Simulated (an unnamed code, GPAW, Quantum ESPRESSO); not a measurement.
## SrLi2SnS4: valence-band photoemission

Wanted: projected DOS of SrLi2SnS4, weighted into photoemission and X-ray emission spectra, at several levels of theory.

Program: unnamed code, Quantum ESPRESSO 7.5 and GPAW 26.7.0. Level of theory: DFT, PBE, plane-wave PAW, default files, scalar-relativistic, in the first sound run; inputs show where later runs differ. Results are calculated unless marked as measured.

### Step 1. Set-up

Symmetry: I-42m, No. 121, tetragonal system. The conventional cell has a = 6.659 Å, b = 6.659 Å, c = 7.918 Å, α = 90.00°, β = 90.00°, γ = 90.00°. Nearest to Sn lie 4 S at 2.37 Å. Nearest to Sr lie 8 S at 3.08 to 3.25 Å. Nearest to S lie 1 Sn at 2.37 Å and 2 Li at 2.47 Å and 2 Sr at 3.08 to 3.25 Å. Nearest to Li lie 4 S at 2.47 Å. Farther neighbours and most contacts between anions are not listed.

### Step 2. Self-consistent run, DOS and bands

The base run gives the projected DOS, from which the spectra are built. The DOS is taken on a denser mesh than the density.

The input, input.yaml:

```yaml
crystal:
  lattice:
    - [-3.3295, 3.3295, 3.959]
    - [3.3295, -3.3295, 3.959]
    - [3.3295, 3.3295, -3.959]
  atoms:
    - { symbol: Sn, position: [0.0, 0.0, 0.0] }
    - { symbol: Sr, position: [0.5, 0.5, 0.0] }
    - { symbol: S, position: [0.37794, 0.96474, 0.0] }
    - { symbol: S, position: [0.62206, 0.62206, 0.5868] }
    - { symbol: S, position: [0.96474, 0.37794, 0.0] }
    - { symbol: S, position: [0.03526, 0.03526, 0.4132] }
    - { symbol: Li, position: [0.75, 0.25, 0.5] }
    - { symbol: Li, position: [0.25, 0.75, 0.5] }
kpoints:
  mp_grid: { grid: [6, 6, 6] }
  band_path:
    path:
      - [[0.0, 0.0, 0.0], [0.0, 0.0, 0.5], [0.25, 0.25, 0.25], [0.0, 0.5, 0.0], [0.0, 0.0, 0.0], [0.5, 0.5, -0.5], [0.426818, 0.573182, -0.426818]]
      - [[-0.426818, 0.426818, 0.426818], [0.0, 0.0, 0.0]]
      - [[0.0, 0.0, 0.5], [-0.353636, 0.353636, 0.5]]
      - [[0.5, 0.5, -0.353636], [0.5, 0.5, -0.5]]
    npoints: 10
scf:
  occupations: { method: fermi_dirac, width: 0.02 }
  n_extra_bands: 20
hamiltonian:
  xc: pbe
  pseudopotentials: { kind: paw }
output:
  forces: true
  stress: true
  dos:
    projected: true
    de: 0.05
    e_range: [-30, 12]
    nscf_kmesh: { grid: [10, 10, 10] }
  fatbands: true
```

Started as:

```sh
> dft run input.yaml --threads 4 --pin off --max-ram 12288MiB --backend cpu --events-out ev --progress --plain --runs-dir out
```

Numbers of over 12 decimals in the logs are rounded to 6 here.

Log:

```text
scf.n_extra_bands = 20 over 27 filled bands (N_el = 54.0): the run solves 47 bands
Engine: dft, aarch64-unknown-linux-gnu
Pseudopotentials: kind: paw
Pseudopotential: Sn, paw, valence charge 14, recommended cutoff 420 eV (normal), Sn.paw
Pseudopotential: Sr, paw, valence charge 10, recommended cutoff 420 eV (normal), Sr.paw
Pseudopotential: S, paw, valence charge 6, recommended cutoff 420 eV (normal), S.paw
Pseudopotential: Li, paw, valence charge 3, recommended cutoff 420 eV (normal), Li.paw
Functional definition: PBE
  parameter kappa = 0.804
  parameter beta = 0.066725
  exchange = pbe_x(kappa = kappa, mu = beta*pi^2/3)
  correlation = pbe_c(beta = beta)
Crystal: 8 atoms, lattice volume = 175.551 Å³
Basis set: ecut = 420 eV, 3445 PW (Γ), exchange–correlation on 90×90×90 points (8 copies of the dense FFT grid, shifted against one another)
Bands: 47, of which v1, the nominal top of the filled ones, is band 27 counted from 1 (26 counted from 0)
Symmetry: 8 space group operations
Space group: I-42m (ITA 121), of the structure as read, at distance tolerance 5.6e-5 Å
k-points: 30 of 216 (time reversal used)
Non-local potential: Sn, projectors of the file, l = 0: 2, l = 1: 2, l = 2: 2, l = 3: 2
Non-local potential: Sr, projectors of the file, l = 0: 3, l = 1: 2, l = 2: 2
Non-local potential: S, projectors of the file, l = 0: 2, l = 1: 2, l = 2: 2
Non-local potential: Li, projectors of the file, l = 0: 3, l = 1: 2, l = 2: 1
PAW form: soft (Blöchl's): semilocal exchange-correlation on the pseudo side does not see the compensation charge
PAW one-centre angular grid: Sn, 590 points (default); XC on 64 Gauss nodes
PAW one-centre angular grid: Sr, 110 points (default); XC on 64 Gauss nodes
PAW one-centre angular grid: S, 110 points (default); XC on 64 Gauss nodes
PAW one-centre angular grid: Li, 110 points (default); XC on 64 Gauss nodes
Initial density: superposition of atomic densities (neutral atoms: chi_scale 0, normalization atom), corrected by the library's trained network
Initial wavefunctions: pseudopotential atomic-orbital guess
Functional: x = pbe(κ = 0.804, μ = 0.219515), c = pbe(β = 0.066725)
SCF iter   1: F=—  HF=-13595.928759 eV  |F-HF|=—  |Δ(HF+E_count)|=         —  Δρ=8.97e-4  dr2=1.43e-3  ethr=1.77e-3  ⟨swp⟩=7.9  Hψ=8022  notcnv=0  defer=91
preconditioner: auto → Resta (q_TF=auto, 2.242 Å⁻¹)  ε∞=2.7  [insulator: Δε(μ)=2.669 eV  Ē_g=13.301 eV  σ=0.020 eV  W_gap=1.00  n_scr=26 (ndim 8)  ℏωp=17.3 eV  f_vac=0.016  D(μ)=0.00/eV (n_scr^D=0)  ε∞_Penn≈2.7]
SCF iter   2: F=—  HF=-13595.930616 eV  |F-HF|=—  |Δ(HF+E_count)|=   1.86e-3  Δρ=4.80e-4  dr2=3.76e-4  ethr=2.65e-6  ⟨swp⟩=3.2  Hψ=3022  notcnv=0  defer=412
SCF iter   3: F=—  HF=-13595.930755 eV  |F-HF|=—  |Δ(HF+E_count)|=   1.39e-4  Δρ=3.01e-4  dr2=1.25e-4  ethr=6.97e-7  ⟨swp⟩=2.3  Hψ=1503  notcnv=0  defer=412
SCF iter   4: F=—  HF=-13595.931024 eV  |F-HF|=—  |Δ(HF+E_count)|=   2.69e-4  Δρ=6.92e-5  dr2=9.99e-6  ethr=2.32e-7  ⟨swp⟩=2.0  Hψ=1824  notcnv=0  defer=412
SCF iter   5: F=—  HF=-13595.931085 eV  |F-HF|=—  |Δ(HF+E_count)|=   6.17e-5  Δρ=3.00e-5  dr2=2.52e-6  ethr=1.85e-8  ⟨swp⟩=2.1  Hψ=1637  notcnv=0  defer=412
SCF iter   6: F=—  HF=-13595.931085 eV  |F-HF|=—  |Δ(HF+E_count)|=   3.91e-7  Δρ=1.37e-5  dr2=4.92e-7  ethr=4.66e-9  ⟨swp⟩=2.2  Hψ=1554  notcnv=0  defer=412
SCF iter   7: F=-13595.931085 eV  HF=-13595.931085 eV  |F-HF|=2.96e-8  |Δ(HF+E_count)|=   1.41e-7  Δρ=3.36e-6  dr2=3.60e-8  ethr=1.85e-10  ⟨swp⟩=12.1  Hψ=8252  notcnv=0
SCF 1 converged in 7 iterations: F = -13595.931085 eV  dr2 = 3.60e-8
  greatest PAW one-centre occupation: 1.000 electrons in one spin orbital (limit 2), on the Li atom at site 7 (counted from 0), in its partial waves of l = 0
NSCF: frozen V_eff on 94 k-points
NSCF: frozen V_eff on 102 k-points
SCF converged after 7 iterations
Free energy (F): -13595.931085 eV
Harris-Foulkes:  -13595.931085 eV  (|F-HF|=2.96e-8)
Internal energy: -13595.931085 eV  (E = F + TS)
E sigma→0 (E₀):  -13595.931085 eV
Fermi energy:    6.384270 eV
--- Per-component energies (eV) ---
  E_band       = -421.800843
  E_kinetic    = 907.309168
  E_local      = -2750.249778  (includes V_loc(G=0)·N_el)
  E_nonlocal   = 218.750034
  E_hartree    = 1145.238341
  E_xc         = -967.605793
  E_vxc        = -638.252721  (∫ρ·V_xc dr)
  E_paw        = -9279.958153  (= ΣΔE_a)
  E_vpaw       = -449.829465  (= ΣTr[D̂ρ^β])
  E_aug_tail   = 0.000042  (compensation charges beyond the density's cutoff)
  E_ewald      = -2869.414945
  E_smearing   = -0.000000  (= −TS)
  E_closure    = 0.000000  (closes the sum)
  Σ components = -13595.931085   (vs F -13595.931085, Δ=0.00e0)
--- Forces (eV/Å), atoms counted from 1 ---
  atom   1  Sn     0.00000000    -0.00000000    -0.00000000
  atom   2  Sr    -0.00000000     0.00000000     0.00000000
  atom   3  S     -0.28026577     0.28026577     0.28942628
  atom   4  S     -0.28026577    -0.28026577    -0.28942628
  atom   5  S      0.28026577    -0.28026577     0.28942628
  atom   6  S      0.28026577     0.28026577    -0.28942628
  atom   7  Li     0.00000000     0.00000000     0.00000000
  atom   8  Li     0.00000000     0.00000000    -0.00000000
  max |Σ_I F_I| component: 5.62e-17 eV/Å
--- Stress (GPa, compression-positive) ---
        2.257879       0.000000       0.000000
        0.000000       2.257879      -0.000000
        0.000000      -0.000000       2.521276
  P = ⅓ Tr σ = 2.3457 GPa (23.457 kbar)
--- Band table (eV; the first three rows and the last of 30) ---
  k-point 0: bands = [... 23 lower, 4.0762, 4.5914, 4.6735, 4.6735, 7.7472, 8.9843, 9.7273, 10.1199, ... 16 higher]
  k-point 1: bands = [... 23 lower, 4.2522, 4.3495, 4.5216, 4.5455, 7.9932, 8.9410, 9.3547, 10.0382, ... 16 higher]
  k-point 2: bands = [... 23 lower, 4.0453, 4.1591, 4.3099, 4.5461, 8.0939, 9.0922, 9.4290, 9.7117, ... 16 higher]
  k-point 29: bands = [... 23 lower, 3.3064, 4.5728, 4.5728, 5.0506, 7.7231, 9.2158, 9.2158, 9.5539, ... 16 higher]
```

Run time: 42 s. Hardware: 4 threads of Arm Neoverse V2, shared host; peak memory 0.8 GiB.

In the SCF lines HF is the Harris–Foulkes energy and dr2 the Hartree energy of the density residual, in eV; the loop may stop once dr2 is under the threshold and the program's other checks hold. Hψ counts applications of the Hamiltonian.

Numbers from this step:

```yaml
free_energy: -13595.9311 eV
fermi_energy: 6.384 eV
symmetry_operations: 8
pressure: 2.346 GPa
gap_on_the_k_mesh: 2.673 eV
zero_of_energy: valence-band maximum
share_of_occupied_states_in_no_projected_shell: 0.01 of the occupied states in the window
gap_on_the_path: 2.672 eV
least_direct_gap_on_the_path: 2.672 eV
valence_top_on_path: 0 eV
```

The electronic bands at the labelled points (eV, zero at the valence-band maximum; v1 is the highest filled band, c1 the lowest empty one):

| point | v4 | v3 | v2 | v1 | c1 | c2 | c3 | c4 |
| --- | --- | --- | --- | --- | --- | --- | --- | --- |
| Γ | -0.97 | -0.46 | -0.38 | -0.38 | 2.70 | 3.93 | 4.68 | 5.07 |
| halfway | -0.82 | -0.81 | -0.59 | -0.56 | 3.02 | 3.91 | 4.24 | 4.88 |
| X | -1.29 | -1.08 | -1.04 | -0.51 | 3.16 | 4.33 | 4.65 | 4.80 |
| halfway | -1.30 | -1.02 | -0.99 | -0.61 | 3.07 | 4.29 | 4.36 | 4.79 |
| P | -1.33 | -0.95 | -0.85 | -0.85 | 3.05 | 4.02 | 4.67 | 4.67 |
| halfway | -1.12 | -0.87 | -0.82 | -0.55 | 2.97 | 3.95 | 4.79 | 4.84 |
| N | -1.22 | -0.90 | -0.66 | -0.48 | 3.04 | 3.82 | 4.84 | 4.98 |
| halfway | -1.15 | -0.67 | -0.50 | -0.43 | 2.96 | 4.08 | 4.48 | 4.86 |
| Γ | -0.97 | -0.46 | -0.38 | -0.38 | 2.70 | 3.93 | 4.68 | 5.07 |
| halfway | -1.16 | -0.54 | -0.54 | -0.36 | 3.17 | 4.65 | 4.70 | 5.08 |
| M | -1.74 | -0.48 | -0.48 | 0.00 | 2.67 | 4.17 | 4.17 | 4.50 |
| halfway | -1.65 | -0.49 | -0.48 | -0.03 | 2.70 | 4.17 | 4.18 | 4.51 |
| S | -1.49 | -0.54 | -0.49 | -0.10 | 2.78 | 4.20 | 4.21 | 4.56 |
| jump to S0 | -1.49 | -0.54 | -0.49 | -0.10 | 2.78 | 4.20 | 4.21 | 4.56 |
| halfway | -0.87 | -0.67 | -0.65 | -0.49 | 2.87 | 4.11 | 4.37 | 4.39 |
| Γ | -0.97 | -0.46 | -0.38 | -0.38 | 2.70 | 3.93 | 4.68 | 5.07 |
| jump to X | -1.29 | -1.08 | -1.04 | -0.51 | 3.16 | 4.33 | 4.65 | 4.80 |
| halfway | -1.13 | -0.95 | -0.73 | -0.59 | 3.13 | 4.33 | 4.42 | 5.01 |
| R | -1.42 | -0.57 | -0.53 | -0.20 | 2.86 | 4.28 | 4.28 | 4.54 |
| jump to G | -1.42 | -0.57 | -0.53 | -0.20 | 2.86 | 4.28 | 4.28 | 4.54 |
| halfway | -1.60 | -0.50 | -0.49 | -0.05 | 2.73 | 4.19 | 4.20 | 4.52 |
| M | -1.74 | -0.48 | -0.48 | 0.00 | 2.67 | 4.17 | 4.17 | 4.50 |

Of the projections kept (Sn s, Sn p, Sr s, S s, S p, Li s, not projected), the largest for each band there; the rest of the weight can lie on other orbitals:

| point | v4 | v3 | v2 | v1 | c1 | c2 | c3 | c4 |
| --- | --- | --- | --- | --- | --- | --- | --- | --- |
| Γ | S p 0.92 | S p 0.97 | S p 0.97 | S p 0.97 | S p 0.30 | not projected 0.95 | Li s 0.34 | not projected 0.85 |
| X | S p 0.97 | S p 0.93 | S p 0.94 | S p 0.94 | S p 0.51 | Sn p 0.50 | not projected 0.64 | not projected 0.43 |
| P | S p 0.92 | S p 0.90 | S p 0.91 | S p 0.91 | S p 0.49 | not projected 0.34 | not projected 0.39 | not projected 0.39 |
| N | S p 0.95 | S p 0.94 | S p 0.95 | S p 0.96 | S p 0.49 | not projected 0.49 | not projected 0.34 | not projected 0.60 |
| Γ | S p 0.92 | S p 0.97 | S p 0.97 | S p 0.97 | S p 0.30 | not projected 0.95 | Li s 0.34 | not projected 0.85 |
| M | S p 0.91 | S p 0.97 | S p 0.97 | S p 0.99 | S p 0.39 | Sn p 0.56 | Sn p 0.56 | Sn p 0.50 |

The DOS has structure finer than the step of the table below, so its rows give means over 2 eV, whole bins alone (the curve runs from -22.4 to 9.36 eV). Peaks (eV: height): total -20.9: 60, -16.1: 50.0, -11.1: 21.5, -0.5: 13.8; S 3p -1.6: 9.97, -1.3: 7.44, -1.1: 8.03, -0.5: 13.2; S 3s -12.2: 5.54, -11.1: 18.2; Sn 5p -11.1: 2.26, -3.6: 1.50, 4.9: 1.48, 5.2: 1.45; Sn 5s -12.2: 1.77, -6.0: 3.53, 3.0: 3.30.

* holds the states left over by the projection beside any projected weight of its own, shared among the starred shells. The DOS by E, zero at the valence-band maximum; means over each step; 7 of 12 lines; values in states/eV/cell:

| E (eV) | total | S 3p | S 3s | Sn 5p | Sn 5s | Li 2s | Sr 5s |
| --- | --- | --- | --- | --- | --- | --- | --- |
| -20 | 4.41 | 0.0166 | 0.0141 | 4.1e-4 | 0 | 4.2e-4 | 1.7e-4 |
| -18 | 0 | 0 | 0 | 0 | 0 | 0 | 0 |
| -16 | 3.00 | 0.0261 | 0.0197 | 0.00660 | 0.00120 | 0.0115 | 1.8e-4 |
| -14 | 0 | 0 | 0 | 0 | 0 | 0 | 0 |
| -12 | 3.61 | 0.0472 | 2.79 | 0.292 | 0.210 | 0.154 | 0.0620 |
| -10 | 0.391 | 0.00157 | 0.344 | 0.0344 | 7.8e-4 | 0.00261 | 0.00146 |
| -8 | 0 | 0 | 0 | 0 | 0 | 0 | 0 |
| -6 | 1.00 | 0.421 | 0.198 | 0.00655 | 0.350 | 0.00845 | 0.00540 |
| -4 | 1.76 | 1.26 | 0.0502 | 0.357 | 0.00653 | 0.0361 | 0.0287 |
| -2 | 6.13 | 5.34 | 0.0973 | 0.271 | 0.0156 | 0.161 | 0.0920 |
| 0 | 3.10 | 2.95 | 0.0193 | 0.0288 | 0.00392 | 0.0145 | 0.00595 |
| 2 | 0.534 | 0.240 | 0.0269 | 0.0171 | 0.158 | 0.00951 | 0.00534 |
| 4 | 3.55 | 0.522 | 0.175 | 0.656 | 0.174 | 0.281 | 0.112 |
| 6 | 6.08 | 0.539 | 0.150 | 0.791 | 0.0352 | 0.398 | 0.339 |
| 8 | 5.47 | 0.244 | 0.0477 | 0.174 | 0.0129 | 0.381 | 0.211 |

Sums over each group's atoms; a table of it gives point samples, which can step over narrow peaks. DOS of the group against E, zero at the valence-band maximum; 7 of 9 lines; values in states/eV:

| E (eV) | S3: S 3p | S3: S 3s | Sn1: Sn 5p | Sn1: Sn 5s | Li7: Li 2s | Sr2: Sr 5s | Sr2: Sr 5p |
| --- | --- | --- | --- | --- | --- | --- | --- |
| -18 | 0 | 0 | 0 | 0 | 0 | 0 | 0 |
| -16 | 0.0748 | 0.0195 | 0.00590 | 7.9e-4 | 0.0103 | 2.5e-4 | 0 |
| -14 | 0 | 0 | 0 | 0 | 0 | 0 | 0 |
| -12 | 0.0416 | 0.539 | 0.00477 | 0.174 | 0.0246 | 0.00530 | 0.00766 |
| -10 | 0 | 0 | 0 | 0 | 0 | 0 | 0 |
| -8 | 0 | 0 | 0 | 0 | 0 | 0 | 0 |
| -6 | 3.05 | 1.40 | 0.0475 | 2.56 | 0.0657 | 0.0377 | 0.0137 |
| -4 | 0 | 0 | 0 | 0 | 0 | 0 | 0 |
| -2 | 5.28 | 0.0795 | 0.252 | 0.00811 | 0.221 | 0.160 | 0.0166 |
| 0 | 0.107 | 2.1e-4 | 4.2e-4 | 0 | 5.3e-5 | 5.8e-6 | 1.2e-5 |
| 2 | 0 | 0 | 0 | 0 | 0 | 0 | 0 |
| 4 | 0.472 | 0.142 | 0.855 | 0.0621 | 0.285 | 0.212 | 0.00112 |
| 6 | 0.559 | 0.133 | 0.867 | 0.0289 | 0.355 | 0.332 | 0.00137 |
| 8 | 0.144 | 0.0266 | 0.0856 | 0.00713 | 0.277 | 0.120 | 3.0e-4 |

Simulated valence spectra by photon energy, shown to 13 eV, since a deeper line would dwarf them at some energies; the 100 % can be that line's tail at the edge; this run's widths, added to any smearing of the DOS itself: Gaussian 0.45 eV, Lorentzian 0.2 eV. The intensity by binding energy, zero at the valence-band maximum; values in % of the maximum within 13 eV:

| binding energy (eV) | 21.2 eV | 150 eV | 1486.7 eV | 9251.7 eV |
| --- | --- | --- | --- | --- |
| -1.0 | 1.72 | 1.74 | 0.697 | 0.244 |
| -0.5 | 3.45 | 3.47 | 1.31 | 0.409 |
| 0.0 | 15.7 | 15.8 | 5.54 | 1.46 |
| 0.5 | 84.5 | 84.6 | 29.4 | 7.46 |
| 1.0 | 91.8 | 91.6 | 32.2 | 8.68 |
| 1.5 | 88.4 | 87.9 | 31.5 | 9.19 |
| 2.0 | 74.9 | 74.0 | 27.6 | 9.57 |
| 2.5 | 53.6 | 52.2 | 21.6 | 10.0 |
| 3.0 | 43.6 | 41.5 | 18.6 | 10.4 |
| 3.5 | 41.6 | 38.6 | 18.3 | 11.2 |
| 4.0 | 12.6 | 11.7 | 5.63 | 3.52 |
| 4.5 | 2.53 | 2.57 | 1.38 | 0.996 |
| 5.0 | 1.61 | 1.87 | 1.23 | 1.23 |
| 5.5 | 3.33 | 4.90 | 4.07 | 5.79 |
| 6.0 | 15.6 | 24.8 | 21.5 | 32.3 |
| 6.5 | 3.82 | 6.03 | 5.21 | 7.44 |
| 7.0 | 0.792 | 1.22 | 1.09 | 1.27 |
| 7.5 | 0.456 | 0.763 | 0.751 | 0.744 |
| 8.0 | 0.328 | 0.648 | 0.710 | 0.650 |
| 8.5 | 0.257 | 0.652 | 0.784 | 0.701 |
| 9.0 | 0.210 | 0.761 | 0.980 | 0.886 |
| 9.5 | 0.177 | 1.06 | 1.42 | 1.32 |
| 10.0 | 0.151 | 1.96 | 2.65 | 2.54 |
| 10.5 | - | 8.28 | 11.0 | 10.9 |
| 11.0 | - | 63.5 | 83.5 | 83.3 |
| 11.5 | - | 38.1 | 50.4 | 50.9 |
| 12.0 | - | 17.7 | 23.3 | 27.9 |
| 12.5 | - | 17.1 | 22.6 | 27.9 |

Maxima picked by a test of local sharpness, so broad peaks and shoulders can be missing; peaks within 0.45 eV of a curve's cut are left out. Valence peaks, by row:

| photon energy (eV) | binding energy (eV) | height (% of the maximum within 13 eV) | main shell | its share (%) |
| --- | --- | --- | --- | --- |
| 21.2 | 6.014 | 16.06 | S 3p | 95.23 |
| 21.2 | 1.614 | 89.54 | S 3p | 95.24 |
| 21.2 | 0.7142 | 100 | S 3p | 96.68 |
| 150 | 20.91 | 124.7 | Sn 4d | 98.84 |
| 150 | 16.11 | 82.85 | Sr 4p | 97.57 |
| 150 | 12.26 | 24.45 | S 3s | 84.62 |
| 150 | 11.16 | 75.89 | S 3s | 96.2 |
| 150 | 6.014 | 25.45 | S 3p | 61.26 |
| 150 | 1.614 | 88.93 | S 3p | 97.76 |
| 150 | 0.7142 | 100 | S 3p | 98.56 |
| 1487 | 20.91 | 821.5 | Sn 4d | 99.85 |
| 1487 | 16.11 | 231.8 | Sr 4p | 98.99 |
| 1487 | 12.26 | 32.15 | S 3s | 80.55 |
| 1487 | 11.16 | 100 | S 3s | 91.4 |
| 1487 | 6.014 | 22.08 | Sn 5s | 39.15 |
| 1487 | 1.664 | 32.04 | S 3p | 88.9 |
| 1487 | 0.7142 | 34.9 | S 3p | 92.75 |
| 9252 | 20.91 | 237.1 | Sn 4d | 99.56 |
| 9252 | 16.11 | 210 | Sr 4p | 99.26 |
| 9252 | 12.26 | 39.84 | S 3s | 64.5 |
| 9252 | 11.16 | 100 | S 3s | 90.7 |
| 9252 | 6.014 | 33.18 | Sn 5s | 71.88 |
| 9252 | 3.414 | 11.49 | Sn 5p | 55 |
| 9252 | 1.764 | 9.903 | S 3p | 58.86 |
| 9252 | 0.7642 | 9.071 | S 3p | 74.56 |

The intensity has structure finer than the step of the table below, so its rows give means over 1 eV, whole bins alone (the curve runs from -22.4 to 1.46 eV). Peaks (eV: height): S K-beta -0.9: 100.0; S K-beta, E along x -1.6: 93.3; S K-beta, E along y -1.6: 93.3; S K-beta, E along z -1.0: 118; S L2,3 -12.2: 26.4, -11.1: 99.3.

Shapes are the site's partial DOS without matrix elements, which overweights lines from ligand s bands. Intensity against emission energy less the core level's binding energy, zero at the valence-band maximum; means over each step; values in % of the unpolarised maximum:

| emission energy less the core level's binding energy (eV) | S K-beta | S K-beta, E along x | S K-beta, E along y | S K-beta, E along z | S L2,3 |
| --- | --- | --- | --- | --- | --- |
| -21 | 0.488 | 0.492 | 0.492 | 0.479 | 0.451 |
| -20 | 0.209 | 0.209 | 0.209 | 0.209 | 0.0313 |
| -19 | 0.139 | 0.140 | 0.140 | 0.138 | 0.0151 |
| -18 | 0.158 | 0.159 | 0.159 | 0.158 | 0.0197 |
| -17 | 0.293 | 0.291 | 0.291 | 0.297 | 0.0579 |
| -16 | 0.695 | 0.684 | 0.684 | 0.715 | 0.528 |
| -15 | 0.296 | 0.296 | 0.296 | 0.296 | 0.0711 |
| -14 | 0.291 | 0.295 | 0.295 | 0.284 | 0.139 |
| -13 | 0.609 | 0.627 | 0.627 | 0.573 | 3.76 |
| -12 | 1.10 | 1.13 | 1.13 | 1.03 | 21.1 |
| -11 | 0.692 | 0.728 | 0.728 | 0.621 | 58.5 |
| -10 | 0.593 | 0.606 | 0.606 | 0.568 | 1.08 |
| -9 | 0.765 | 0.779 | 0.779 | 0.736 | 0.160 |
| -8 | 1.19 | 1.22 | 1.22 | 1.14 | 0.0845 |
| -7 | 3.17 | 3.28 | 3.28 | 2.96 | 0.264 |
| -6 | 10.5 | 10.8 | 10.8 | 9.72 | 5.00 |
| -5 | 6.07 | 6.31 | 6.31 | 5.58 | 0.167 |
| -4 | 21.1 | 22.5 | 22.5 | 18.1 | 0.547 |
| -3 | 49.4 | 52.2 | 52.2 | 43.9 | 1.72 |
| -2 | 81.3 | 82.9 | 82.9 | 78.0 | 1.31 |
| -1 | 96.6 | 89.7 | 89.7 | 111 | 0.834 |
| 0 | 38.4 | 38.0 | 38.0 | 39.0 | 0.157 |

Sums over each group's atoms; left-over states aren't shared out by site. Site centres, by row:

| group | element | shell | occupied states | centre of occupied part (eV) | centre up to the window's top (eV) |
| --- | --- | --- | --- | --- | --- |
| Sn1 | Sn | 5s | 1.175 | -8.096 | -3.471 |
| Sn1 | Sn | 5p | 1.995 | -5.71 | 1.32 |
| Sn1 | Sn | 4d | 9.991 | -20.79 | -20.77 |
| Sr2 | Sr | 5s | 0.3916 | -5.537 | 3.809 |
| Sr2 | Sr | 4p | 5.868 | -16.11 | -16.11 |
| Sr2 | Sr | 5p | 0.1217 | -7.251 | -6.42 |
| S3 | S | 3s | 7.065 | -10.74 | -9.075 |
| S3 | S | 3p | 20.12 | -1.984 | -1.005 |
| Li7 | Li | 2s | 0.7763 | -6.608 | 3.284 |

Window up to 9.4 eV. Shell moments, by row:

| element | shell | occupied states an atom | centre of occupied part (eV) | rms width of occupied part (eV) | centre up to the window's top (eV) | rms width up to the window's top (eV) |
| --- | --- | --- | --- | --- | --- | --- |
| Sn | 5s | 1.175 | -8.096 | 3.23 | -3.471 | 6.304 |
| Sn | 5p | 1.995 | -5.71 | 4.054 | 1.32 | 6.066 |
| Sn | 4d | 9.991 | -20.79 | 1.251 | -20.77 | 1.421 |
| Sr | 5s | 0.3916 | -5.537 | 4.476 | 3.809 | 5.53 |
| Sr | 4p | 5.868 | -16.11 | 0.02766 | -16.11 | 0.02766 |
| Sr | 5p | 0.1217 | -7.251 | 4.781 | -6.42 | 5.609 |
| S | 3s | 1.766 | -10.74 | 2.418 | -9.075 | 5.421 |
| S | 3p | 5.031 | -1.984 | 1.833 | -1.005 | 3.074 |
| Li | 2s | 0.3881 | -6.608 | 4.913 | 3.284 | 6.374 |
| Sr | 4d* | 0.1608 | -2.06 | 2.198 | 6.755 | 2.08 |
| Li | 2p* | 0.1608 | -2.06 | 2.198 | 6.755 | 2.08 |

Recipe: projected DOS times atomic cross section and asymmetry factor (unpolarised light, 45° from the beam), occupied states only, Fermi edge at 300 K, a Lorentzian width of 0.2 eV growing by 0 eV per eV of binding energy, and a resolution of 0.45 eV. Curves are cut 10 eV under the photon energy, above any shell that the free atom's threshold puts out of reach, or at the lower edge of the window: 10.1 eV at 21.2 eV, 22.5 eV at 150 eV, 22.5 eV at 1486.7 eV and 22.5 eV at 9251.7 eV. A star in tables and legends marks shells that hold the states left over by the projection (1.0 % of the filled ones), a stand-in for orbitals that the files don't project on. Matrix elements of the solid and inelastic losses aren't modelled, nor non-dipole terms, which matter above 3 keV.

How the area divides among the shells (%):

| shell | 21.2 eV | 150 eV | 1486.7 eV | 9251.7 eV |
| --- | --- | --- | --- | --- |
| Sn 5s | 0.0 | 0.8 | 1.1 | 6.0 |
| Sn 5p | 3.7 | 0.7 | 1.2 | 3.5 |
| Sn 4d | 0.0 | 18.0 | 61.7 | 35.5 |
| Sr 4p | 0.0 | 11.3 | 16.5 | 30.0 |
| S 3s | 0.0 | 16.3 | 10.5 | 20.9 |
| S 3p | 93.3 | 52.5 | 8.9 | 3.7 |
| Sr 4d* | 2.0 | 0.2 | 0.1 | 0.0 |

At this level the gap is 2.67 eV on the path.

(Continued in part 2 of 8.)

[Logs are printed without paths, hosts, clocks, repeated set-up lines and the standing remarks that a program may print on its own settings, such as how far it seeks lower states.]

[Hosts, paths, dates, database ids (printed as entryN), source tags and the programs' standing remarks are cut or masked in the printed files.]

[Maps of the electrostatic potential energy from the unnamed code leave out the sawtooth potential of an applied field or a dipole correction, so their vacuum need not be flat; work functions include it.]

[Peak lists hold at most the 14 tallest peaks of each spectrum; further lines can be left out.]
